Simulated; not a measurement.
# Photoemission of C(111) with NH2 on 25 % of the top atoms and H on the rest, part 4 of 4

What would XPS and angle-resolved spectra of C(111) with NH2 on 25 % of the top atoms and H on the rest look like?

DFT, PBE, plane-wave PAW, scalar-relativistic; PAW set soft_1.

So far. Step 3 (Layer-resolved bands, DOS and potential): The largest force component on a free atom is 0.020 eV/Å, so the atoms are at rest for these settings too.

## 5. Z+1 stand-in on atom 10

System of this step: H9C23N2. The cell holds 34 atoms: 9 H, 2 N and 23 C. Cell: a = 5.044 Å, b = 5.044 Å, c = 21.664 Å, α = 90.0°, β = 90.0°, γ = 60.0°. It derives from C. Regions: ad, 6 atoms (1 N and 5 H); L1, 4 atoms (3 C and 1 N); L2, 4 atoms (4 C); L3, 4 atoms (4 C); mid, 4 atoms (4 C); rest, 12 atoms (8 C and 4 H). Vacuum lies along c.

The same swap on atom 10.

input.yaml

```yaml
crystal:
  lattice:
    - [5.044499777, 0.0, 0.0]
    - [2.5222498885, 4.3686649563, 0.0]
    - [0.0, 0.0, 21.6636689229]
  atoms:
    - { symbol: H, position: [0.1159760381, 0.0891292305, 0.6755632773] }
    - { symbol: H, position: [0.7948947313, 0.0891292305, 0.6755632773] }
    - { symbol: "N", position: [0.0109837726, -0.0219675451, 0.6578005088] }
    - { symbol: H, position: [0.5013420123, -0.0026840246, 0.6380537705] }
    - { symbol: H, position: [0.0004231513, 0.504150008, 0.6380806533] }
    - { symbol: H, position: [0.4954268407, 0.504150008, 0.6380806533] }
    - { symbol: C, position: [0.0006112276, -0.0012224553, 0.5895892522] }
    - { symbol: C, position: [0.5001803201, -0.0003606402, 0.5870464613] }
    - { symbol: C, position: [0.0001640748, 0.4993059563, 0.5872105141] }
    - { symbol: "N", position: [0.5005299689, 0.4993059563, 0.5872105141] }
    - { symbol: C, position: [0.833470787, 0.3330584261, 0.5649750358] }
    - { symbol: C, position: [0.333393491, 0.3332130181, 0.5645400619] }
    - { symbol: C, position: [0.8339420047, 0.8325173507, 0.5649835511] }
    - { symbol: C, position: [0.3335406446, 0.8325173507, 0.5649835511] }
    - { symbol: C, position: [0.8338167337, 0.3323665326, 0.4933249981] }
    - { symbol: C, position: [0.3334520942, 0.3330958116, 0.4930828511] }
    - { symbol: C, position: [0.8338470336, 0.8337874866, 0.4933287555] }
    - { symbol: C, position: [0.3323654798, 0.8337874866, 0.4933287555] }
    - { symbol: C, position: [0.166580858, 0.1666050259, 0.4694222471] }
    - { symbol: C, position: [0.6668141161, 0.1666050259, 0.4694222471] }
    - { symbol: C, position: [0.1666680492, 0.6666639016, 0.4694554058] }
    - { symbol: C, position: [0.6667004159, 0.6665991682, 0.4696921783] }
    - { symbol: C, position: [0.1666666665, 0.166666667, 0.398125181] }
    - { symbol: C, position: [0.6666666665, 0.166666667, 0.398125181] }
    - { symbol: C, position: [0.1666666665, 0.666666667, 0.398125181] }
    - { symbol: C, position: [0.6666666665, 0.666666667, 0.398125181] }
    - { symbol: C, position: [0.0, 0.0, 0.374359488] }
    - { symbol: C, position: [0.5, 0.0, 0.374359488] }
    - { symbol: C, position: [0.0, 0.5, 0.374359488] }
    - { symbol: C, position: [0.5, 0.5, 0.374359488] }
    - { symbol: H, position: [0.0, 0.0, 0.323121629] }
    - { symbol: H, position: [0.5, 0.0, 0.323121629] }
    - { symbol: H, position: [0.0, 0.5, 0.323121629] }
    - { symbol: H, position: [0.5, 0.5, 0.323121629] }
kpoints:
  mp_grid: { grid: [6, 6, 1] }
scf:
  occupations: { method: fermi_dirac, width: 0.02 }
  n_extra_bands: 26
hamiltonian:
  xc: pbe
  pseudopotentials: { kind: paw, paw: { folder: soft_1 } }
output:
  forces: true
  write_potential: true
  volumetric_format: []
efield:
  axis: 3
  dipole_correction: true
```

Command:

```sh
> dft run input.yaml --threads 4 --pin off --max-ram 11264MiB --backend cpu --events-out ev --progress --plain --runs-dir out
```

Numbers of over 12 decimals in the logs are rounded to 6 here.

The program printed:

```text
[...]
Crystal: 34 atoms, lattice volume = 477.418 Å³
Basis set: ecut = 420 eV, 9415 PW (Γ), exchange–correlation on 72×72×300 points (8 copies of the dense FFT grid, shifted against one another)
Bands: 82, of which v1, the nominal top of the filled ones, is band 56 counted from 1 (55 counted from 0)
Symmetry: 1 space group operations
[...]
k-point 1: bands = [... 52 lower, -1.2194, -0.7584, -0.3617, 3.7662, 4.0675, 4.1354, 5.3416, 5.6284, ... 22 higher]
  k-point 2: bands = [... 52 lower, -1.7291, -1.1764, -1.0235, 4.1348, 4.4765, 4.5699, 5.4387, 5.7065, ... 22 higher]
  k-point 19: bands = [... 52 lower, -1.8826, -1.7300, -1.1068, 3.9952, 4.6903, 5.1004, 5.2984, 5.3682, ... 22 higher]
[key lines of the parts left out:]
SCF converged after 17 iterations
Free energy (F): -6678.181379 eV
Fermi energy:    4.045477 eV
Dipole field:    D = -0.035954 V/Å  (p = -0.094861 e·Å, saw-weighted, corrected)
Work function:   Φ+ = 2.7478 eV   Φ− = 1.9663 eV (in doubt: plateau slope 1.7e-2 eV/Å)
```

The job ended after 37 s (4 threads of Intel Xeon Platinum 8375C at 2.90GHz (Ice Lake), shared host; peak memory 1.5 GiB; 2.4 min of CPU time).

This step gave:

* free energy: -6678.1814 eV
* energy at zero smearing: -6678.1787 eV
* smearing term TS: 0.005369 eV
* Fermi energy: 4.045 eV
* symmetry operations: 1

## 6. Z+1 stand-in on atom 11

System of this step: H9C23N2. The cell holds 34 atoms: 9 H, 2 N and 23 C. Its edges and angles: a = 5.044 Å, b = 5.044 Å, c = 21.664 Å, α = 90.0°, β = 90.0°, γ = 60.0°. It derives from C. Regions: ad, 6 atoms (1 N and 5 H); L1, 4 atoms (4 C); L2, 4 atoms (1 N and 3 C); L3, 4 atoms (4 C); mid, 4 atoms (4 C); rest, 12 atoms (8 C and 4 H). Vacuum lies along c.

The same swap on atom 11.

input.yaml: that of step 5 with these lines changed.

```diff
@@ -15,4 +15,4 @@
     - { symbol: C, position: [0.0001640748, 0.4993059563, 0.5872105141] }
-    - { symbol: "N", position: [0.5005299689, 0.4993059563, 0.5872105141] }
-    - { symbol: C, position: [0.833470787, 0.3330584261, 0.5649750358] }
+    - { symbol: C, position: [0.5005299689, 0.4993059563, 0.5872105141] }
+    - { symbol: "N", position: [0.833470787, 0.3330584261, 0.5649750358] }
     - { symbol: C, position: [0.333393491, 0.3332130181, 0.5645400619] }
```

The program printed:

```text
[...]
Crystal: 34 atoms, lattice volume = 477.418 Å³
Basis set: ecut = 420 eV, 9415 PW (Γ), exchange–correlation on 72×72×300 points (8 copies of the dense FFT grid, shifted against one another)
Bands: 82, of which v1, the nominal top of the filled ones, is band 56 counted from 1 (55 counted from 0)
Symmetry: 2 space group operations
[...]
k-point 1: bands = [... 52 lower, -1.6522, -0.8539, -0.4177, 3.8372, 4.0649, 4.1526, 5.1713, 5.5867, ... 22 higher]
  k-point 2: bands = [... 52 lower, -1.9159, -1.5887, -1.0844, 4.1240, 4.4794, 4.6155, 5.1535, 5.6789, ... 22 higher]
  k-point 12: bands = [... 52 lower, -2.2609, -1.7814, -1.5280, 4.7479, 5.0073, 5.1804, 5.4611, 5.6385, ... 22 higher]
[key lines of the parts left out:]
SCF converged after 22 iterations
Free energy (F): -6677.796176 eV
Fermi energy:    4.132705 eV
Dipole field:    D = -0.019621 V/Å  (p = -0.051768 e·Å, saw-weighted, corrected)
Work function:   Φ+ = 2.5638 eV   Φ− = 2.1368 eV (in doubt: plateau slope 1.6e-2 eV/Å)
```

Elapsed: 24 s, on 4 threads; peak memory 1.3 GiB.

Numbers from this step:

* free energy: -6677.7962 eV
* energy at zero smearing: -6677.7899 eV
* smearing term TS: 0.01261 eV
* Fermi energy: 4.133 eV
* symmetry operations: 2

## 7. Z+1 stand-in on atom 19

System of this step: H9C23N2. The cell holds 34 atoms: 9 H, 2 N and 23 C. Its edges and angles: a = 5.044 Å, b = 5.044 Å, c = 21.664 Å, α = 90.0°, β = 90.0°, γ = 60.0°. It derives from C. Regions: ad, 6 atoms (1 N and 5 H); L1, 4 atoms (4 C); L2, 4 atoms (4 C); L3, 4 atoms (4 C); mid, 4 atoms (1 N and 3 C); rest, 12 atoms (8 C and 4 H). Vacuum lies along c.

The same swap on atom 19.

input.yaml: that of step 6 with these lines changed.

```diff
@@ -16,3 +16,3 @@
     - { symbol: C, position: [0.5005299689, 0.4993059563, 0.5872105141] }
-    - { symbol: "N", position: [0.833470787, 0.3330584261, 0.5649750358] }
+    - { symbol: C, position: [0.833470787, 0.3330584261, 0.5649750358] }
     - { symbol: C, position: [0.333393491, 0.3332130181, 0.5645400619] }
@@ -24,3 +24,3 @@
     - { symbol: C, position: [0.3323654798, 0.8337874866, 0.4933287555] }
-    - { symbol: C, position: [0.166580858, 0.1666050259, 0.4694222471] }
+    - { symbol: "N", position: [0.166580858, 0.1666050259, 0.4694222471] }
     - { symbol: C, position: [0.6668141161, 0.1666050259, 0.4694222471] }
```

The program printed:

```text
[...]
Crystal: 34 atoms, lattice volume = 477.418 Å³
Basis set: ecut = 420 eV, 9415 PW (Γ), exchange–correlation on 72×72×300 points (8 copies of the dense FFT grid, shifted against one another)
Bands: 82, of which v1, the nominal top of the filled ones, is band 56 counted from 1 (55 counted from 0)
Symmetry: 1 space group operations
[...]
k-point 1: bands = [... 52 lower, -1.3327, -0.8284, -0.7267, 3.8340, 4.0173, 4.1164, 5.1525, 5.5150, ... 22 higher]
  k-point 2: bands = [... 52 lower, -1.8753, -1.3737, -0.9374, 4.2012, 4.3639, 4.5396, 5.4437, 5.7258, ... 22 higher]
  k-point 19: bands = [... 52 lower, -2.1592, -1.9633, -0.9018, 4.2404, 4.7553, 5.2327, 5.5044, 5.5936, ... 22 higher]
[key lines of the parts left out:]
SCF converged after 17 iterations
Free energy (F): -6677.741077 eV
Fermi energy:    4.121452 eV
Dipole field:    D = 0.014165 V/Å  (p = 0.037373 e·Å, saw-weighted, corrected)
Work function:   Φ+ = 2.2134 eV   Φ− = 2.5196 eV (in doubt: plateau slope 1.2e-2 eV/Å)
```

The job ended after 35 s (4 threads; peak memory 1.4 GiB).

This step gave:

- free energy: -6677.7411 eV
- energy at zero smearing: -6677.7380 eV
- smearing term TS: 0.006218 eV
- Fermi energy: 4.121 eV
- symmetry operations: 1

## 8. Shifts from the Z+1 runs

An atom with a screened core hole acts like the next element, so the difference of two such total energies is the shift between the two sites; positive is more bound. Shifts count from the last listed atom of each element.

```csv
atom,region,replaced by,shell meant,free energy (eV),shift (eV)
C7,layer 1,N,1s,-6677.197,+0.54
C10,layer 1,N,1s,-6678.181,-0.44
C11,layer 2,N,1s,-6677.796,-0.06
C19,middle,N,1s,-6677.741,+0.00
```

The stand-in's nearest image is 5.0 Å away. The method gives no absolute levels and the same shift for every shell of an atom.

## 9. Summary of results

```yaml
ionisation_potential: 3.74 eV (upper face; lower face 3.68 eV)
electron_affinity_kohn_sham: 1.05 eV (slab's lowest empty level against the upper vacuum)
c_core_shifts_among_the_listed_atoms_from_the_last_listed_one: -0.44 to +0.54 eV
```

What this shows: The valence top of C(111) with NH2 on 25 % of the top atoms and H on the rest lies 3.74 eV (upper face; lower face 3.68 eV) below the vacuum and the lowest empty level 1.05 eV below the vacuum of the upper face. That empty level sits on the upper face (82 % of its weight), so it is a surface level and no edge of the bulk's conduction band. Only the strongest levels a point were stored, too few to count surface states. The upper face's value lies 0.07 eV above that of the hydrogen-covered lower face; the difference is the dipole step of the groups. Core shifts by the Z+1 route: C -0.44 to +0.54 eV. Among the sites run, the most bound C 1s level is that of C7 (layer 1), bonded to 3 C and 1 N; the least bound, 0.98 eV shallower, that of C10 (layer 1), bonded to 3 C and 1 H. That is the order that electronegative neighbours give as a rule, though screening of the hole enters too. With the next element in place the extra electron enters the lowest empty band of the cell, and its attraction to the stand-in enters the order. At 21.2 eV the valence spectrum has its highest listed peaks within 10.8 eV at 4.4 eV (C 2p), 4.9 eV (C 2p), 6.0 eV (C 2p), 7.6 eV (C 2p) and 8.1 eV (C 2p). At 1486.7 eV the valence spectrum has its highest listed peaks within 21.9 eV at 14.6 eV (C 2s), 15.5 eV (C 2s), 17.6 eV (C 2s), 17.7 eV (N 2s) and 18.7 eV (N 2s). The shell named is the one with most of the intensity, cross sections included, not always the one with most states there. The slab's own atoms span 4.7 Å, so bulk bands appear as a few quantum-well levels, and states of the two faces can mix. The program warns of density or levels in the vacuum in some of these runs, so vacuum levels and energy differences can be a little off. The affinity uses the Kohn–Sham gap, which is too small, so the true affinity is lower and the true ionisation potential usually higher.

[Logs are printed without paths, hosts, clocks, repeated set-up lines and the standing remarks that a program may print on its own settings, such as how far it seeks lower states.]

[Hosts, paths, dates, database ids (printed as entryN), source tags and the programs' standing remarks are cut or masked in the printed files.]

[Maps of the electrostatic potential energy from the program leave out the sawtooth potential of an applied field or a dipole correction, so their vacuum need not be flat; work functions include it.]
